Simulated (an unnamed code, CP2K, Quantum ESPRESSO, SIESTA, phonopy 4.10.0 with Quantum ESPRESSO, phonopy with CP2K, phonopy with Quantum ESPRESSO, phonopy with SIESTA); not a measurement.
# TaSb3 (Pm-3m): frozen phonons in the unit cell

Is this structure of TaSb3 (Pm-3m) stable at the zone centre, and do the programs agree?

Method: DFT LDA, plane waves, GBRV ultrasoft pseudopotentials (first level), in Quantum ESPRESSO 7.5.

The structure was built from a prototype and need not be the compound's stable phase.

## (1) Starting point

The structure is cubic, space group Pm-3m (No. 221). The conventional cell has a = 4.609 Å, b = 4.609 Å, c = 4.609 Å, α = 90.00°, β = 90.00°, γ = 90.00°. Nearest to Ta lie 12 Sb at 3.26 Å. Sb has 4 Ta at 3.26 Å and 8 Sb at 3.26 Å nearest. Farther neighbours are not listed.

## (2) A probe with smearing

A cheap run with smearing and empty bands tells whether the crystal has a gap, which sets the smearing width and the k meshes later on.

This step: DFT LDA, scalar-relativistic, plane waves, PAW; PAW set soft_1 (unnamed code).

Input file input.yaml:

```yaml
crystal:
  lattice:
    - [4.60918141, 0.0, 0.0]
    - [0.0, 4.60918141, 0.0]
    - [0.0, 0.0, 4.60918141]
  atoms:
    - { symbol: Ta, position: [0.0, 0.0, 0.0] }
    - { symbol: Sb, position: [0.0, 0.5, 0.5] }
    - { symbol: Sb, position: [0.5, 0.0, 0.5] }
    - { symbol: Sb, position: [0.5, 0.5, 0.0] }
kpoints:
  mp_grid: { grid: [4, 4, 4] }
hamiltonian:
  xc: lda
  pseudopotentials: { kind: paw, paw: { folder: soft_1 }, xc_functional: pbe }
scf:
  occupations: { method: gaussian, width: 0.1 }
output:
  forces: true
  stress: true
  eigenvalues: true
```

Run with:

```console
$ dft run input.yaml --threads 4 --pin off --max-ram 9216MiB --backend cpu --events-out ev --progress --plain --runs-dir out
```

Numbers of over 12 decimals in the logs are rounded to 6 here.

Output:

```text
Engine: dft, aarch64-unknown-linux-gnu
Pseudopotentials: kind: paw
Pseudopotential: Ta, paw, valence charge 13, recommended cutoff 420 eV (normal), soft_1/Ta.paw
Pseudopotential: Sb, paw, valence charge 15, recommended cutoff 420 eV (normal), soft_1/Sb.paw
Functional definition: SPW92
  exchange = slater_x
  correlation = pw_c
Crystal: 4 atoms, lattice volume = 97.920 Å³
Basis set: ecut = 420 eV, 1935 PW (Γ)
Bands: 35, of which v1, the nominal top of the filled ones, is band 29 counted from 1 (28 counted from 0)
Symmetry: 48 space group operations
Space group: Pm-3m (ITA 221), of the structure as read, at distance tolerance 4.6e-5 Å
k-points: 10 of 64
Non-local potential: Ta, projectors of the file, l = 0: 3, l = 1: 2, l = 2: 2, l = 3: 1
Non-local potential: Sb, projectors of the file, l = 0: 2, l = 1: 2, l = 2: 2, l = 3: 1
[...]
Σ components = -28688.324195   (vs F -28688.324195, Δ=0.00e0)
--- Forces (eV/Å), atoms counted from 1 ---
  atom   1  Ta    -0.00000000    -0.00000000    -0.00000000
  atom   2  Sb     0.00000000     0.00000000    -0.00000000
  atom   3  Sb     0.00000000    -0.00000000    -0.00000000
  atom   4  Sb     0.00000000    -0.00000000    -0.00000000
  max |Σ_I F_I| component: 9.93e-29 eV/Å
--- Stress (GPa, compression-positive) ---
       -6.938326      -0.000000       0.000000
       -0.000000      -6.938326       0.000000
        0.000000       0.000000      -6.938326
  P = ⅓ Tr σ = -6.9383 GPa (-69.383 kbar)
--- Band table (eV; the first three rows and the last of 10) ---
  k-point 0: bands = [... 25 lower, 12.5021, 12.9821, 12.9821, 12.9821, 13.3651, 13.3651, 13.7876, 13.7876, ... 2 higher]
  k-point 1: bands = [... 25 lower, 11.1979, 11.9708, 11.9708, 13.0352, 13.3510, 14.3066, 14.5666, 14.7248, ... 2 higher]
  k-point 2: bands = [... 25 lower, 10.8578, 11.5069, 11.5069, 12.5300, 13.0908, 13.7897, 14.0653, 14.0653, ... 2 higher]
  k-point 9: bands = [... 25 lower, 8.2314, 11.3715, 13.8131, 13.8131, 14.3316, 14.3316, 14.3316, 17.3905, ... 2 higher]
[key lines of the parts left out:]
SCF converged after 9 iterations
Free energy (F): -28688.324195 eV
Fermi energy:    13.319279 eV
```

Wall time 0.76 s (4 threads of Arm Neoverse V1, shared host); peak memory 0.36 GiB.

Worked out from the results:

```yaml
pressure: -6.938 GPa
volume_per_atom: 24.48 Å³
gap_on_the_k_mesh: 0 eV
```

No gap opens on this mesh, so smearing is kept; the start stands at -6.9 GPa.

## (3) The level's own cell, Quantum ESPRESSO LDA

A level has its own equilibrium cell, which is sought here; levels that aren't relaxed below take the first one's cell. Plane waves with GBRV ultrasoft potentials: the basis doesn't move with the atoms and converges with the cutoff.

This step: DFT LDA, plane waves, GBRV ultrasoft pseudopotentials (Quantum ESPRESSO 7.5).

Input file relax.py:

```python
import os
import numpy as np
from ase.io import read, write
from ase.calculators.espresso import Espresso, EspressoProfile
from ase.constraints import FixSymmetry
from ase.optimize import BFGS
from ase.filters import FrechetCellFilter

def calculator(label):
    return Espresso(profile=EspressoProfile(command='mpirun -n 4 pw.x -nk 4', pseudo_dir=os.path.abspath('pseudo')), directory=label,
                    pseudopotentials={'Ta': 'Ta.upf', 'Sb': 'Sb.upf'}, kpts=(10, 10, 10),
                    input_data=dict(ecutwfc=54.0, ecutrho=324.0, occupations='smearing', smearing='fd', degauss=0.00735, conv_thr=1e-10,
                                    mixing_beta=0.7, electron_maxstep=200, tprnfor=True, tstress=True, disk_io='none'))

atoms = read('POSCAR')
atoms.set_constraint(FixSymmetry(atoms, symprec=1e-3))
atoms.calc = calculator('relax')
opt = BFGS(FrechetCellFilter(atoms), trajectory='relax.traj')
if not opt.run(fmax=0.002, steps=80):
    raise RuntimeError('relaxation not converged')
print('cell', atoms.cell.cellpar().round(4), 'volume per atom', round(atoms.get_volume() / len(atoms), 4))
```

Input file POSCAR:

```
Ta Sb
 1.0000000000000000
     4.6091814099999997    0.0000000000000000    0.0000000000000000
     0.0000000000000000    4.6091814099999997    0.0000000000000000
     0.0000000000000000    0.0000000000000000    4.6091814099999997
 Ta  Sb 
   1   3
Direct
  0.0000000000000000  0.0000000000000000  0.0000000000000000
  0.0000000000000000  0.5000000000000000  0.5000000000000000
  0.5000000000000000  0.0000000000000000  0.5000000000000000
  0.5000000000000000  0.5000000000000000  0.0000000000000000
```

Run with:

```console
$ python relax.py
```

Output:

```text
[clock times left out]
Step          Energy          fmax
BFGS:    0    -9461.803662        1.005576
BFGS:    1    -9461.844234        0.885534
BFGS:    2    -9461.969848        0.114308
BFGS:    3    -9461.971880        0.010528
BFGS:    4    -9461.971882        0.000145
cell [ 4.485  4.485  4.485 90.    90.    90.   ] volume per atom 22.5543
```

The steps of the relaxation:

```
step  energy less that of the first step (eV)  volume (Å³)
   1                                   0.0000        97.92
   2                                  -0.0406        96.87
   3                                  -0.1662        89.47
   4                                  -0.1682        90.29
   5                                  -0.1682        90.22
```

```
conventional cell, symmetrised  before  after  change
                         a (Å)   4.609  4.485  -2.7 %
                         b (Å)   4.609  4.485  -2.7 %
                         c (Å)   4.609  4.485  -2.7 %
              volume (Å³/atom)   24.48  22.55  -7.9 %
```

The relaxed structure:

```
Ta Sb
1.0
     4.48500    0.00000    0.00000
     0.00000    4.48500    0.00000
     0.00000    0.00000    4.48500
Ta Sb
1 3
Direct
  0.00000 0.00000 0.00000
  0.00000 0.50000 0.50000
  0.50000 0.00000 0.50000
  0.50000 0.50000 0.00000
```

Numbers from this step:

| Quantity | Value |
| --- | --- |
| volume per atom | 22.55 Å³ |

The cutoff is raised for this step, since the stress converges more slowly than the forces and a low one would shrink the cell.

## (4) Forces on displaced atoms, Quantum ESPRESSO LDA (own cell)

At the zone centre all cells move alike, so single atoms of the unit cell are moved, by 0.02 Å along the few directions that symmetry leaves unlike.

Input file forces.py:

```python
import os
import numpy as np
from ase.io import read, write
from ase.calculators.espresso import Espresso, EspressoProfile
from glob import glob

def calculator(label):
    return Espresso(profile=EspressoProfile(command='mpirun -n 4 pw.x -nk 4', pseudo_dir=os.path.abspath('pseudo')), directory=label,
                    pseudopotentials={'Ta': 'Ta.upf', 'Sb': 'Sb.upf'}, kpts=(10, 10, 10),
                    input_data=dict(ecutwfc=40.0, ecutrho=240.0, occupations='smearing', smearing='fd', degauss=0.00735, conv_thr=1e-10,
                                    mixing_beta=0.7, electron_maxstep=200, tprnfor=True, tstress=False, disk_io='none'))

forces = []
for name in sorted(glob('POSCAR-*')):
    atoms = read(name, format='vasp')
    atoms.calc = calculator(name.replace('POSCAR', 'disp'))
    forces.append(atoms.get_forces())
    print(name, 'energy', round(atoms.get_potential_energy(), 6), 'eV  largest force', round(float(abs(forces[-1]).max()), 5), 'eV/A', flush=True)
np.save('forces.npy', np.array(forces))
```

Input file POSCAR:

```
Ta Sb
 1.0000000000000000
     4.4850041000000012    0.0000000000000000    0.0000000000000000
     0.0000000000000000    4.4850041000000012    0.0000000000000000
     0.0000000000000000    0.0000000000000000    4.4850041000000012
 Ta  Sb 
   1   3
Direct
  0.0000000000000000  0.0000000000000000  0.0000000000000000
  0.0000000000000000  0.5000000000000000  0.5000000000000000
  0.5000000000000000  0.0000000000000000  0.5000000000000000
  0.5000000000000000  0.5000000000000000  0.0000000000000000
```

Input file displace.py:

```python
import phonopy
from phonopy.interface.calculator import read_crystal_structure, write_supercells_with_displacements

cell, info = read_crystal_structure('POSCAR', interface_mode='vasp')
ph = phonopy.Phonopy(cell, supercell_matrix=[1, 1, 1], primitive_matrix='P')
ph.generate_displacements(distance=0.02)
write_supercells_with_displacements('vasp', ph.supercell, ph.supercells_with_displacements)
ph.save('phonopy_disp.yaml')
print(len(ph.supercells_with_displacements), 'displaced supercells of', len(ph.supercell), 'atoms')
```

Run with:

```console
$ python displace.py
$ python forces.py
```

Output:

```text
POSCAR-001 energy -9461.892673 eV  largest force 0.05364 eV/A
POSCAR-002 energy -9461.891549 eV  largest force 0.07016 eV/A
```

The largest force components lie between 0.054 and 0.070 eV/Å. The forces are taken at 40 Ry, well under the cutoff of the relaxation, so they carry a larger basis error.

## (5) Force constants by phonopy, Quantum ESPRESSO LDA (own cell)

Forces over shifts give the constants, symmetry fills in the rest, and the drift of the forces is removed so that the acoustic modes vanish at Γ.

Input file phonons.py:

```python
import numpy as np
import phonopy

ph = phonopy.load('phonopy_disp.yaml', produce_fc=False, is_nac=False)
f = np.load('forces.npy')
ph.forces = f - f.mean(axis=1, keepdims=True)
ph.produce_force_constants()
ph.symmetrize_force_constants()
ph.run_qpoints([[0, 0, 0]])
print('THz', np.round(ph.qpoints.frequencies[0], 3))
ph.set_irreps([0, 0, 0], degeneracy_tolerance=0.05)
ph.show_irreps()
```

Run with:

```console
$ python phonons.py
```

Output:

```text
THz [-2.329 -2.329 -2.329 -1.315 -1.315 -1.315 -0.    -0.     0.     4.002
  4.002  4.002]

-------------------------------
  Irreducible representations
-------------------------------
q-point: [0. 0. 0.]
Point group: m-3m
Point group at q-point: m-3m

Original rotation matrices:

     1         2         3         4         5         6
 --------  --------  --------  --------  --------  --------
  1  0  0  -1  0  0   0 -1  0   0  1  0  -1  0  0   1  0  0
  0  1  0   0 -1  0   1  0  0  -1  0  0   0 -1  0   0  1  0
  0  0  1   0  0 -1   0  0  1   0  0 -1   0  0  1   0  0 -1

     7         8         9        10        11        12
 --------  --------  --------  --------  --------  --------
  0  1  0   0 -1  0   1  0  0  -1  0  0   0 -1  0   0  1  0
 -1  0  0   1  0  0   0 -1  0   0  1  0  -1  0  0   1  0  0
  0  0  1   0  0 -1   0  0 -1   0  0  1   0  0 -1   0  0  1

    13        14        15        16        17        18
 --------  --------  --------  --------  --------  --------
 -1  0  0   1  0  0   0  1  0   0 -1  0   0  0  1   0  0 -1
  0  1  0   0 -1  0   1  0  0  -1  0  0   1  0  0  -1  0  0
  0  0 -1   0  0  1   0  0 -1   0  0  1   0  1  0   0 -1  0

    19        20        21        22        23        24
 --------  --------  --------  --------  --------  --------
  0  0  1   0  0 -1   0  0  1   0  0 -1   0  0  1   0  0 -1
  0 -1  0   0  1  0  -1  0  0   1  0  0   0  1  0   0 -1  0
  1  0  0  -1  0  0   0 -1  0   0  1  0  -1  0  0   1  0  0

    25        26        27        28        29        30
 --------  --------  --------  --------  --------  --------
  0  0 -1   0  0  1   0  0 -1   0  0  1   0  0 -1   0  0  1
  1  0  0  -1  0  0   0 -1  0   0  1  0  -1  0  0   1  0  0
  0 -1  0   0  1  0  -1  0  0   1  0  0   0  1  0   0 -1  0

    31        32        33        34        35        36
 --------  --------  --------  --------  --------  --------
  0  0 -1   0  0  1   0  1  0   0 -1  0   1  0  0  -1  0  0
[...]
37        38        39        40        41        42
 --------  --------  --------  --------  --------  --------
[...]
43        44        45        46        47        48
 --------  --------  --------  --------  --------  --------
[...]
Transformation matrix:

 1.000  0.000  0.000
 0.000  1.000  0.000
 0.000  0.000  1.000

Rotation matrices after transformation matrix:

     E         i        C4        S4       C4^2       sgh
 --------  --------  --------  --------  --------  --------
[...]
C4        S4       C4^2       sgh       C2        sgd
 --------  --------  --------  --------  --------  --------
[...]
C4^2       sgh       C2        sgd       C3        S6
 --------  --------  --------  --------  --------  --------
[...]
C2        sgd       C3        S6        C4        S4
 --------  --------  --------  --------  --------  --------
[...]
C3        S6        C2        sgd       C3        S6
 --------  --------  --------  --------  --------  --------
[...]
C4        S4        C3        S6        C4        S4
 --------  --------  --------  --------  --------  --------
[...]
0  1  0   0 -1  0   0  0  1   0  0 -1   0  0  1   0  0 -1
  1  0  0  -1  0  0   1  0  0  -1  0  0   0 -1  0   0  1  0

    C3        S6        C2        sgd       C3        S6
 --------  --------  --------  --------  --------  --------
  0 -1  0   0  1  0  -1  0  0   1  0  0   0 -1  0   0  1  0
  0  0  1   0  0 -1   0  0  1   0  0 -1   0  0 -1   0  0  1
 -1  0  0   1  0  0   0  1  0   0 -1  0   1  0  0  -1  0  0

    C2        sgd       C3        S6        C4        S4
 --------  --------  --------  --------  --------  --------
 -1  0  0   1  0  0   0  1  0   0 -1  0   1  0  0  -1  0  0
  0  0 -1   0  0  1   0  0 -1   0  0  1   0  0 -1   0  0  1
  0 -1  0   0  1  0  -1  0  0   1  0  0   0  1  0   0 -1  0

Character table:

  1 (  -2.329): T1u
    ( 3,   0.0) ( 3, 180.0) ( 1,   0.0) ( 1, 180.0) ( 1, 180.0) ( 1,   0.0)
    ( 1,   0.0) ( 1, 180.0) ( 1, 180.0) ( 1,   0.0) ( 1, 180.0) ( 1,   0.0)
    ( 1, 180.0) ( 1,   0.0) ( 1, 180.0) ( 1,   0.0) ( 0,   0.0) ( 0,   0.0)
    ( 1, 180.0) ( 1,   0.0) ( 0,   0.0) ( 0,   0.0) ( 1,   0.0) ( 1, 180.0)
    ( 0,   0.0) ( 0,   0.0) ( 1, 180.0) ( 1,   0.0) ( 0,   0.0) ( 0,   0.0)
    ( 1,   0.0) ( 1, 180.0) ( 0,   0.0) ( 0,   0.0) ( 1,   0.0) ( 1, 180.0)
    ( 0,   0.0) ( 0,   0.0) ( 1, 180.0) ( 1,   0.0) ( 0,   0.0) ( 0,   0.0)
    ( 1, 180.0) ( 1,   0.0) ( 0,   0.0) ( 0,   0.0) ( 1,   0.0) ( 1, 180.0)

  4 (  -1.315): T2u
    ( 3,   0.0) ( 3, 180.0) ( 1, 180.0) ( 1,   0.0) ( 1, 180.0) ( 1,   0.0)
    ( 1, 180.0) ( 1,   0.0) ( 1, 180.0) ( 1,   0.0) ( 1,   0.0) ( 1, 180.0)
    ( 1, 180.0) ( 1,   0.0) ( 1,   0.0) ( 1, 180.0) ( 0,   0.0) ( 0,   0.0)
    ( 1,   0.0) ( 1, 180.0) ( 0,   0.0) ( 0,   0.0) ( 1, 180.0) ( 1,   0.0)
    ( 0,   0.0) ( 0,   0.0) ( 1,   0.0) ( 1, 180.0) ( 0,   0.0) ( 0,   0.0)
    ( 1, 180.0) ( 1,   0.0) ( 0,   0.0) ( 0,   0.0) ( 1, 180.0) ( 1,   0.0)
    ( 0,   0.0) ( 0,   0.0) ( 1,   0.0) ( 1, 180.0) ( 0,   0.0) ( 0,   0.0)
    ( 1,   0.0) ( 1, 180.0) ( 0,   0.0) ( 0,   0.0) ( 1, 180.0) ( 1,   0.0)

  7 (  -0.000): T1u
[...]
10 (   4.002): T1u
    ( 3,   0.0) ( 3, 180.0) ( 1,   0.0) ( 1, 180.0) ( 1, 180.0) ( 1,   0.0)
    ( 1,   0.0) ( 1, 180.0) ( 1, 180.0) ( 1,   0.0) ( 1, 180.0) ( 1,   0.0)
    ( 1, 180.0) ( 1,   0.0) ( 1, 180.0) ( 1,   0.0) ( 0,   0.0) ( 0,   0.0)
    ( 1, 180.0) ( 1,   0.0) ( 0,   0.0) ( 0,   0.0) ( 1,   0.0) ( 1, 180.0)
    ( 0,   0.0) ( 0,   0.0) ( 1, 180.0) ( 1,   0.0) ( 0,   0.0) ( 0,   0.0)
    ( 1,   0.0) ( 1, 180.0) ( 0,   0.0) ( 0,   0.0) ( 1,   0.0) ( 1, 180.0)
    ( 0,   0.0) ( 0,   0.0) ( 1, 180.0) ( 1,   0.0) ( 0,   0.0) ( 0,   0.0)
    ( 1, 180.0) ( 1,   0.0) ( 0,   0.0) ( 0,   0.0) ( 1,   0.0) ( 1, 180.0)
```

Worked out from the results:

```
highest optical zone-centre mode (no LO-TO term) : 133.5 cm⁻¹
lowest optical zone-centre mode                  : -77.67 cm⁻¹
```

No LO-TO term; unit eigenvectors of the mass-weighted matrix. Modes at Γ, with each element's share of the kinetic energy (negative means imaginary):

```
mode  frequency (cm⁻¹)  symmetry  Ta %  Sb %
   1             -77.7       T1u    67    33
   2             -77.7       T1u    67    33
   3             -77.7       T1u    67    33
   4             -43.9       T2u     0   100
   5             -43.9       T2u     0   100
   6             -43.9       T2u     0   100
   7               0.0       T1u    33    67
   8               0.0       T1u    33    67
   9               0.0       T1u    33    67
  10             133.5       T1u     0   100
  11             133.5       T1u     0   100
  12             133.5       T1u     0   100
```

Displacements in mode 2 (-77.7 cm⁻¹), the largest set to 1:
```
Ta1  0.00 -0.19  1.00
Sb2  0.00  0.10 -0.49
Sb3  0.00  0.10 -0.49
Sb4  0.00  0.10 -0.51
```

Displacements in mode 4 (-43.9 cm⁻¹), the largest set to 1:
```
Ta1  0.00  0.00  0.00
Sb2  0.00 -0.06  1.00
Sb3  0.18  0.00 -1.00
Sb4 -0.18  0.06  0.00
```

The lowest optical mode at Γ is imaginary, 78i cm⁻¹.

## (6) Relaxing the cell, SIESTA LDA DZP

A level has its own equilibrium cell, which is sought here; levels that aren't relaxed below take the first one's cell. Strictly confined atomic orbitals (DZP) keep the basis small; forces then carry an error of the basis and a ripple from the real-space grid.

This step: DFT LDA, numerical atomic orbitals (DZP), PseudoDojo norm-conserving pseudopotentials converted to PSML (SIESTA 5.4.2).

Input file relax.py:

```python
import os
import numpy as np
from ase.io import read, write
from ase.units import Rydberg
from ase.calculators.siesta import Siesta
from ase.calculators.siesta.parameters import Species
from ase.constraints import FixSymmetry
from ase.optimize import BFGS
from ase.filters import FrechetCellFilter

def calculator(label):
    return Siesta(label='siesta', directory=label, command='mpirun -n 4 siesta < PREFIX.fdf > PREFIX.out', xc='PW92', basis_set='DZP',
                  energy_shift=0.02 * Rydberg, mesh_cutoff=800 * Rydberg, spin='non-polarized', pseudo_path=os.path.abspath('pseudo'), symlink_pseudos=True,
                  species=[Species(symbol=e, basis_set='DZP', pseudopotential=e + '.psml') for e in ['Ta', 'Sb']],
                  fdf_arguments={'kgrid.MonkhorstPack': ['10 0 0 0.0', '0 10 0 0.0', '0 0 10 0.0'], 'SCF.DM.Tolerance': 1e-6, 'MaxSCFIterations': 200, 'SCF.MustConverge': True,
                                 'ElectronicTemperature': '0.1 eV', 'SCF.Mixer.Weight': 0.2, 'SCF.Mixer.History': 8, 'Diag.ParallelOverK': True,
                                 'Grid.CellSampling': ['0.5 0.5 0.0', '0.5 0.0 0.5', '0.0 0.5 0.5']})

atoms = read('POSCAR')
atoms.set_constraint(FixSymmetry(atoms, symprec=1e-3))
atoms.calc = calculator('relax')
opt = BFGS(FrechetCellFilter(atoms), trajectory='relax.traj')
if not opt.run(fmax=0.002, steps=80):
    raise RuntimeError('relaxation not converged')
print('cell', atoms.cell.cellpar().round(4), 'volume per atom', round(atoms.get_volume() / len(atoms), 4))
```

POSCAR is that of step 4.

Run with:

```console
$ python relax.py
```

Output:

```text
[clock times left out]
Step          Energy          fmax
BFGS:    0    -9171.449528        0.218374
BFGS:    1    -9171.451431        0.185074
BFGS:    2    -9171.456344        0.002508
BFGS:    3    -9171.456343        0.000273
cell [ 4.4619  4.4619  4.4619 90.     90.     90.    ] volume per atom 22.2069
```

Relaxation path:

```
step  energy less that of the first step (eV)  volume (Å³)
   1                                   0.0000        90.22
   2                                  -0.0019        90.01
   3                                  -0.0068        88.84
   4                                  -0.0068        88.83
```

```
conventional cell, symmetrised  before  after  change
                         a (Å)   4.485  4.462  -0.5 %
                         b (Å)   4.485  4.462  -0.5 %
                         c (Å)   4.485  4.462  -0.5 %
              volume (Å³/atom)   22.55  22.21  -1.5 %
```

The relaxed structure:

```
CELL_PARAMETERS angstrom
4.46186 0.00000 0.00000
0.00000 4.46186 0.00000
0.00000 0.00000 4.46186
ATOMIC_POSITIONS crystal
Ta 0.00000 0.00000 0.00000
Sb 0.00000 0.50000 0.50000
Sb 0.50000 0.00000 0.50000
Sb 0.50000 0.50000 0.00000
```

Numbers from this step:

* volume per atom: 22.21 Å³

Its volume is 1.5 % below that of the first level.

[end of part 1 of 3]

[Host names and launcher messages were left out of these logs when they were recorded.]

[Logs are printed without paths, hosts, clocks, repeated set-up lines and the standing remarks that a program may print on its own settings, such as how far it seeks lower states.]

[Hosts, paths, dates, database ids (printed as entryN), source tags and the programs' standing remarks are cut or masked in the printed files.]
